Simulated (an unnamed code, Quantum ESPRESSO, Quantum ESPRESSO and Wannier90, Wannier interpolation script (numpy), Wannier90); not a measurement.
**Berry curvature and Hall response of free-standing square Co monolayer, spacing 3.0 A**

Aim: the intrinsic anomalous Hall and Nernst conductivities of free-standing square Co monolayer, spacing 3.0 A, and how far they are converged.

Program: Quantum ESPRESSO and Wannier90. Level of theory: PBE, plane waves, spinors with spin–orbit coupling; Wannier interpolation. Results are calculated unless marked as measured.

## (1) The structure

The cell holds 1 atom: 1 Co. Cell: a = 3.000 Å, b = 3.000 Å, c = 14.000 Å, α = 90.0°, β = 90.0°, γ = 90.0°. model lattice. Vacuum lies along c.

 

## (2) Self-consistent run

Anomalous and spin Hall currents need spin–orbit coupling here, so the states are spinors from the start. The run fixes the density and the energy scale for the windows of the Wannier step. With the coupling on, the direction of the moments lowers the symmetry and decides which components may be finite.

Starting order: parallel moments, majority spin along (0.00, 0.00, 1.00).

scf.in reads:

```
&control
  calculation = 'scf', prefix = 'w', outdir = './tmp', pseudo_dir = './pseudo'
/
&system
  ibrav = 0, nat = 1, ntyp = 1
  ecutwfc = 82
  occupations = 'smearing', smearing = 'fd', degauss = 0.003675
  nbnd = 29
  noncolin = .true., lspinorb = .true.
  starting_magnetization(1) = 0.176, angle1(1) = 0.0000, angle2(1) = 0.0000
/
&electrons
  conv_thr = 1e-09, mixing_beta = 0.4, mixing_mode = 'plain', electron_maxstep = 100
/
CELL_PARAMETERS angstrom
 3.00000000 0.00000000 0.00000000
 0.00000000 3.00000000 0.00000000
 0.00000000 0.00000000 14.00000000
ATOMIC_SPECIES
 Co 1.0 Co.upf
ATOMIC_POSITIONS crystal
 Co 0.00000000 0.00000000 0.50000000
K_POINTS automatic
 7 7 1 0 0 0
```

Started as:

```bash
$ OMP_NUM_THREADS=1 mpirun -n 2 pw.x -nk 2 -in scf.in > scf.out
```

Log:

```text
[excerpt: banner, timings and solver notes left out]
Program PWSCF v.7.5 starts
     bravais-lattice index     =            0
     lattice parameter (alat)  =       5.6692  a.u.
     unit-cell volume          =     850.2901 (a.u.)^3
     number of atoms/cell      =            1
     number of atomic types    =            1
     number of electrons       =        17.00
     number of Kohn-Sham states=           29
     kinetic-energy cutoff     =      82.0000  Ry
     charge density cutoff     =     328.0000  Ry
     scf convergence threshold =      1.0E-09
     mixing beta               =       0.4000
     number of iterations used =            8  plain     mixing
     Exchange-correlation= PBE
                           (   1   4   3   4   0   0   0)
     Noncollinear calculation with spin-orbit
     celldm(1)=   5.669178  celldm(2)=   0.000000  celldm(3)=   0.000000
     celldm(4)=   0.000000  celldm(5)=   0.000000  celldm(6)=   0.000000
     crystal axes: (cart. coord. in units of alat)
               a(1) = (   1.000000   0.000000   0.000000 )
               a(2) = (   0.000000   1.000000   0.000000 )
               a(3) = (   0.000000   0.000000   4.666667 )
     reciprocal axes: (cart. coord. in units 2 pi/alat)
               b(1) = (  1.000000  0.000000  0.000000 )
               b(2) = (  0.000000  1.000000  0.000000 )
               b(3) = (  0.000000  0.000000  0.214286 )
     PseudoPot. # 1 for Co read from file:
     ./pseudo/Co.upf
     Pseudo is Norm-conserving + core correction, Zval = 17.0
     Generated using ONCVPSP code by D. R. Hamann
     atomic species   valence    mass     pseudopotential
     Co               17.00     1.00000     Co( 1.00)
     16 Sym. Ops., with inversion, found
   Cartesian axes
     site n.     atom                  positions (alat units)
         1        Co     tau(   1) = (   0.0000000   0.0000000   2.3333333  )
     number of k points=    10  Fermi-Dirac smearing, width (Ry)=  0.0037
                       cart. coord. in units 2pi/alat
        k(    1) = (   0.0000000   0.0000000   0.0000000), wk =   0.0204082
        k(    2) = (   0.0000000   0.1428571   0.0000000), wk =   0.0816327
        k(    3) = (   0.0000000   0.2857143   0.0000000), wk =   0.0816327
        k(    4) = (   0.0000000   0.4285714   0.0000000), wk =   0.0816327
        k(    5) = (   0.1428571   0.1428571   0.0000000), wk =   0.0816327
        k(    6) = (   0.1428571   0.2857143   0.0000000), wk =   0.1632653
        k(    7) = (   0.1428571   0.4285714   0.0000000), wk =   0.1632653
        k(    8) = (   0.2857143   0.2857143   0.0000000), wk =   0.0816327
[... cut ...]
          k = 0.1429 0.4286 0.0000 ( 10661 PWs)   bands (ev):
   -98.0586 -96.0093 -62.2863 -61.7893 -60.8139 -59.4793 -58.9675 -58.6381
    -4.7423  -4.7294  -4.5280  -4.2815  -4.1259  -3.3098  -2.6550  -2.3773
    -2.2579  -2.0027  -1.9013  -1.3265   0.6786   1.0506   2.5631   2.7588
     5.0889   5.1440   5.5231   5.5847   6.5854
          k = 0.2857 0.2857 0.0000 ( 10660 PWs)   bands (ev):
   -98.0585 -96.0092 -62.2869 -61.7893 -60.8146 -59.4798 -58.9675 -58.6391
    -4.8818  -4.5735  -4.4611  -4.2809  -4.0849  -3.2072  -2.7967  -2.6341
    -2.4489  -2.2747  -2.2526  -1.8505   2.0775   2.2904   4.2823   4.4119
     4.4639   4.5069   5.6615   5.6822   5.7129
          k = 0.2857 0.4286 0.0000 ( 10697 PWs)   bands (ev):
   -98.0582 -96.0088 -62.2896 -61.7894 -60.8178 -59.4826 -58.9672 -58.6426
    -5.0085  -4.6751  -4.4691  -4.2279  -3.8736  -2.8097  -2.5554  -2.4651
    -2.2674  -2.1856  -0.9960  -0.5795   1.6054   1.8828   3.6477   3.8714
     6.0893   6.1432   6.5001   6.5588   6.7224
          k = 0.4286 0.4286 0.0000 ( 10688 PWs)   bands (ev):
   -98.0578 -96.0083 -62.2920 -61.7894 -60.8209 -59.4851 -58.9669 -58.6461
    -5.1919  -4.6569  -4.5819  -4.1503  -3.5300  -2.9688  -2.4999  -2.4269
    -2.1408  -1.9145   0.5989   0.8298   2.3899   2.4758   4.2296   4.7645
     5.2139   5.4780   6.7887   6.9552   7.8010
     the Fermi energy is    -2.2669 ev
!    total energy              =    -305.79027648 Ry
     estimated scf accuracy    <          1.2E-10 Ry
     smearing contrib. (-TS)   =      -0.00312665 Ry
     internal energy E=F+TS    =    -305.78714983 Ry
     The total energy is F=E-TS. E is the sum of the following terms:
     one-electron contribution =    -598.82468597 Ry
     hartree contribution      =     298.54939787 Ry
     xc contribution           =     -55.80907413 Ry
     ewald contribution        =      50.29721241 Ry
     total magnetization       =     0.00    -0.00     2.06 Bohr mag/cell
     absolute magnetization    =     2.25 Bohr mag/cell
     convergence has been achieved in  16 iterations
     XML data file, charge density, pseudopotentials, collected wavefunctions
     Called by init_run:
     Called by electrons:
     Called by c_bands:
     Called by *egterg:
     Called by h_psi:
                                        0.00s GPU  (     306 calls)
     General routines
     Parallel routines
=------------------------------------------------------------------------------=
   JOB DONE.
=------------------------------------------------------------------------------=
=------------------------------------------------------------------------------=
   JOB DONE.
=------------------------------------------------------------------------------=
```

It took 61 s on 2 MPI ranks of Arm Neoverse V2, shared host.

Numbers from this step:

| Quantity | Value |
| --- | --- |
| Fermi energy | -2.267 eV |
| magnetization | 0, 0, 2.06 μB |
| absolute magnetization | 2.25 μB |

Spin moment in the sphere by atom:

| atom | x (μB) | y (μB) | z (μB) | size |
| --- | --- | --- | --- | --- |
| Co1 | 0.00 | 0.00 | 2.14 | 2.14 |

The run ends ferromagnetic, in the typed pattern.

## (3) States along a path

A path that lies mostly off the mesh serves as the test of the interpolation.

bands.in reads:

```
&control
  calculation = 'bands', prefix = 'w', outdir = './tmp', pseudo_dir = './pseudo', verbosity = 'low'
/
&system
  ibrav = 0, nat = 1, ntyp = 1
  ecutwfc = 82
  occupations = 'smearing', smearing = 'fd', degauss = 0.003675
  nbnd = 29
  noncolin = .true., lspinorb = .true.
  starting_magnetization(1) = 0.176, angle1(1) = 0.0000, angle2(1) = 0.0000
/
&electrons
  conv_thr = 1e-09, mixing_beta = 0.4, mixing_mode = 'plain', electron_maxstep = 100, diago_full_acc = .true.
/
CELL_PARAMETERS angstrom
 3.00000000 0.00000000 0.00000000
 0.00000000 3.00000000 0.00000000
 0.00000000 0.00000000 14.00000000
ATOMIC_SPECIES
 Co 1.0 Co.upf
ATOMIC_POSITIONS crystal
 Co 0.00000000 0.00000000 0.50000000
K_POINTS crystal_b
4
 0.00000000 0.00000000 0.00000000 10
 0.00000000 0.50000000 0.00000000 10
 0.50000000 0.50000000 0.00000000 10
 0.00000000 0.00000000 0.00000000 10
```

Started as:

```bash
$ OMP_NUM_THREADS=1 mpirun -n 2 pw.x -nk 2 -in bands.in > bands.out
```

Log:

```text
[excerpt: banner, timings and solver notes left out]
[banner, memory and clock lines left out]
     bravais-lattice index     =            0
     lattice parameter (alat)  =       5.6692  a.u.
     unit-cell volume          =     850.2901 (a.u.)^3
     number of atoms/cell      =            1
     number of atomic types    =            1
     number of electrons       =        17.00
     number of Kohn-Sham states=           29
     kinetic-energy cutoff     =      82.0000  Ry
     charge density cutoff     =     328.0000  Ry
     Exchange-correlation= PBE
[...]
-2.5680  -2.0038  -1.9151  -1.5399  -0.7975  -0.7228   1.8282   1.8604
     2.9832   3.0535   3.4172   3.4414   6.5213
          k = 0.0000 0.0000 0.0000 ( 10673 PWs)   bands (ev):
   -98.0599 -96.0107 -62.2779 -61.7889 -60.8036 -59.4704 -58.9682 -58.6265
    -5.9570  -5.7672  -4.7614  -4.3668  -4.2721  -4.2555  -4.1935  -3.3667
    -2.5820  -1.9577  -1.8831  -1.5184  -0.9007  -0.8665   1.7474   1.7786
     2.8958   2.9678   3.3366   3.3623   6.4348
     XML data file, pseudopotentials, collected wavefunctions
                                        0.00s GPU  (    1113 calls)
                                        0.00s GPU  (    1113 calls)
```

Run time: 99 s. Hardware: 2 MPI ranks.

## (4) Non-self-consistent run

This interface needs every point of a uniform mesh, without symmetry, and many empty states for the outer window.

nscf.in reads:

```
&control
  calculation = 'nscf', prefix = 'w', outdir = './tmp', pseudo_dir = './pseudo', verbosity = 'low'
/
&system
  ibrav = 0, nat = 1, ntyp = 1
  ecutwfc = 82
  occupations = 'smearing', smearing = 'fd', degauss = 0.003675
  nbnd = 89
  noncolin = .true., lspinorb = .true.
  starting_magnetization(1) = 0.176, angle1(1) = 0.0000, angle2(1) = 0.0000
  nosym = .true., noinv = .true.
/
&electrons
  conv_thr = 1e-09, mixing_beta = 0.4, mixing_mode = 'plain', electron_maxstep = 100, diago_full_acc = .true.
/
CELL_PARAMETERS angstrom
 3.00000000 0.00000000 0.00000000
 0.00000000 3.00000000 0.00000000
 0.00000000 0.00000000 14.00000000
ATOMIC_SPECIES
 Co 1.0 Co.upf
ATOMIC_POSITIONS crystal
 Co 0.00000000 0.00000000 0.50000000
K_POINTS crystal
25
 0.0000000000 0.0000000000 0.0000000000 0.04000000
 0.0000000000 0.2000000000 0.0000000000 0.04000000
 0.0000000000 0.4000000000 0.0000000000 0.04000000
 ... (the rest of the uniform mesh)
```

Started as:

```bash
$ OMP_NUM_THREADS=1 mpirun -n 2 pw.x -nk 2 -in nscf.in > nscf.out
```

Log:

```text
[excerpt: banner, timings and solver notes left out]
[banner, memory and clock lines left out]
     bravais-lattice index     =            0
     lattice parameter (alat)  =       5.6692  a.u.
     unit-cell volume          =     850.2901 (a.u.)^3
     number of atoms/cell      =            1
     number of atomic types    =            1
     number of electrons       =        17.00
     number of Kohn-Sham states=           89
     kinetic-energy cutoff     =      82.0000  Ry
     charge density cutoff     =     328.0000  Ry
[...]
16.4905  16.6390  17.9225  17.9591  17.9640  17.9858  18.0032  18.0268
    18.1892  18.1910  19.5160  19.6279  19.9215  19.9470  20.0695  20.1103
    20.7648  20.7745  21.5144  21.5720  23.0175  23.0679  23.0815  23.0958
    23.1471  23.1683  23.3033  23.3166  23.7212  23.7374  24.0071  24.0296
    24.0498
     the Fermi energy is    -2.2465 ev
     (compare with:    -2.2669 eV, computed in scf)
     XML data file, pseudopotentials, collected wavefunctions
                                        0.00s GPU  (     794 calls)
                                        0.00s GPU  (     794 calls)
```

Wall time 5.7 min (2 MPI ranks).

## (5) Overlaps, projections and spin matrices

Overlaps between neighbouring points give spreads and the position operator; the spin matrices serve the spin current.

pw2wan.in reads:

```
&inputpp
  outdir = './tmp', prefix = 'w', seedname = 'w'
  write_mmn = .true., write_amn = .true., write_spn = .true., spn_formatted = .true.
/
```

Started as:

```bash
$ OMP_NUM_THREADS=1 mpirun -n 2 pw2wannier90.x -in pw2wan.in > pw2wannier90.out
```

Log:

```text
[excerpt: banner, timings and solver notes left out]
[banner, memory and clock lines left out]
     Reading nscf_save data
     ./tmp/w.save/
     IMPORTANT: XC functional enforced from input :
     Exchange-correlation= PBE
                           (   1   4   3   4   0   0   0)
     Any further DFT definition will be discarded
     Please, verify this is what you really want
     Reading collected, re-writing distributed wavefunctions
      Spin CASE ( non-collinear )
  Wannier mode is: standalone
  -----------------
  *** Reading nnkp
  -----------------
[...]
0.000000    0.000000    2.333333  1  1  1    1.000000
[... cut ...]
  *** Compute  A projections
  Number of local k points =       25
  AMN calculated
  ---------------
  *** Compute  M
  ---------------
  Number of local k points =       25
  MMN calculated
  ------------------
  *** Compute  Spin
  ------------------
  Number of local k points =       25
  SPIN calculated
  *** Orbital terms are not computed
  *** SHC terms are not computed
  ----------------
  *** Write bands
  ----------------
  *** Plot info is not printed
  *** Parity info is not printed
  ------------
  *** Stop pp
  ------------
     Internal routines:
     Internal routines:
```

Elapsed: 48 s, on 2 MPI ranks; 97 s of CPU time.

## (6) A variant

This run tests a mistake that is easy to make.

w.win reads:

```
num_wann = 16
num_bands = 81
exclude_bands = 1-8
dis_win_max = 23.34
dis_froz_max = 0.73
dis_num_iter = 100
dis_conv_tol = 1e-7
dis_mix_ratio = 0.8
num_iter = 0
conv_tol = 1e-6
conv_window = 4
num_print_cycles = 50
guiding_centres = true
spinors = true
spn_formatted = true
write_u_matrices = true
begin projections
f=0.000000,0.000000,0.500000:s;p;d
end projections
begin unit_cell_cart
ang
 3.00000000 0.00000000 0.00000000
 0.00000000 3.00000000 0.00000000
 0.00000000 0.00000000 14.00000000
end unit_cell_cart
begin atoms_frac
Co 0.00000000 0.00000000 0.50000000
end atoms_frac
mp_grid = 5 5 1
begin kpoints
 0.0000000000 0.0000000000 0.0000000000
 0.0000000000 0.2000000000 0.0000000000
 0.0000000000 0.4000000000 0.0000000000
 ... (the rest of the uniform mesh)
end kpoints
```

Started as:

```bash
$ OMP_NUM_THREADS=1 wannier90.x w > wannier90_bad.out
```

Log:

```text
[excerpt: banners, tables of k-points and intermediate centres left out]
                                    SYSTEM
                                    ------
                              Lattice Vectors (Ang)
                    a_1     3.000000   0.000000   0.000000
                    a_2     0.000000   3.000000   0.000000
                    a_3     0.000000   0.000000  14.000000
                   Unit Cell Volume:     126.00000  (Ang^3)
                        Reciprocal-Space Vectors (Ang^-1)
                    b_1     2.094395   0.000000   0.000000
                    b_2     0.000000   2.094395   0.000000
                    b_3     0.000000   0.000000   0.448799
 *----------------------------------------------------------------------------*
 |   Site       Fractional Coordinate          Cartesian Coordinate (Ang)     |
 +----------------------------------------------------------------------------+
 | co   1   0.00000   0.00000   0.50000   |    0.00000   0.00000   7.00000    |
 *----------------------------------------------------------------------------*
                                ------------
                                K-POINT GRID
                                ------------
[... cut ...]
 *------------------------------- DISENTANGLE --------------------------------*
 |  Using band disentanglement                :                 T             |
 |  Total number of iterations                :               100             |
 |  Mixing ratio                              :             0.800             |
 |  Convergence tolerence                     :         1.000E-07             |
 |  Convergence window                        :                 3             |
 *----------------------------------------------------------------------------*
 *---------------------------------- K-MESH ----------------------------------*
 +----------------------------------------------------------------------------+
 |                    Distance to Nearest-Neighbour Shells                    |
 |                    ------------------------------------                    |
 |          Shell             Distance (Ang^-1)          Multiplicity         |
 |          -----             -----------------          ------------         |
 +----------------------------------------------------------------------------+
 | The b-vectors are chosen automatically                                     |
 | The following shells are used:                       1,  2                 |
 +----------------------------------------------------------------------------+
 |                        Shell   # Nearest-Neighbours                        |
 |                        -----   --------------------                        |
 |                          1               4                                 |
 |                          2               2                                 |
 +----------------------------------------------------------------------------+
 | Completeness relation is fully satisfied [Eq. (B1), PRB 56, 12847 (1997)]  |
 +----------------------------------------------------------------------------+
 |                  b_k Vectors (Ang^-1) and Weights (Ang^2)                  |
 |                  ----------------------------------------                  |
 |            No.         b_k(x)      b_k(y)      b_k(z)        w_b           |
 |            ---        --------------------------------     --------        |
 +----------------------------------------------------------------------------+
 |                           b_k Directions (Ang^-1)                          |
 |                           -----------------------                          |
 |            No.           x           y           z                         |
 |            ---        --------------------------------                     |
 +----------------------------------------------------------------------------+
 Starting a new Wannier90 calculation ...
 Reading overlaps from w.mmn
 Reading projections from w.amn
 Exiting.......
 w.amn has too many projections to be used without selecting a subset
 (rank: 0)
```

The run ended with an error.

The program's message: “w.amn has too many projections to be used without selecting a subset”

The fault put into the input: num_wann against the projections.

The number of functions must equal the number of projections that were written, unless a subset of them is selected.

[end of part 1 of 3]

[Logs and program files are shortened in this print: banners, set-up blocks, solver, clock and traceback lines can be left out without a mark of their own.]

[Logs are printed without paths, hosts, clocks, repeated set-up lines and the standing remarks that a program may print on its own settings, such as how far it seeks lower states.]

[Hosts, paths, dates, database ids (printed as entryN), source tags and the programs' standing remarks are cut or masked in the printed files.]

[Where a cell is said to come from a database of computed structures, the database is the Materials Project.]

[Lattice constants of own cells that a recipe calls measured were typed without a cited source.]
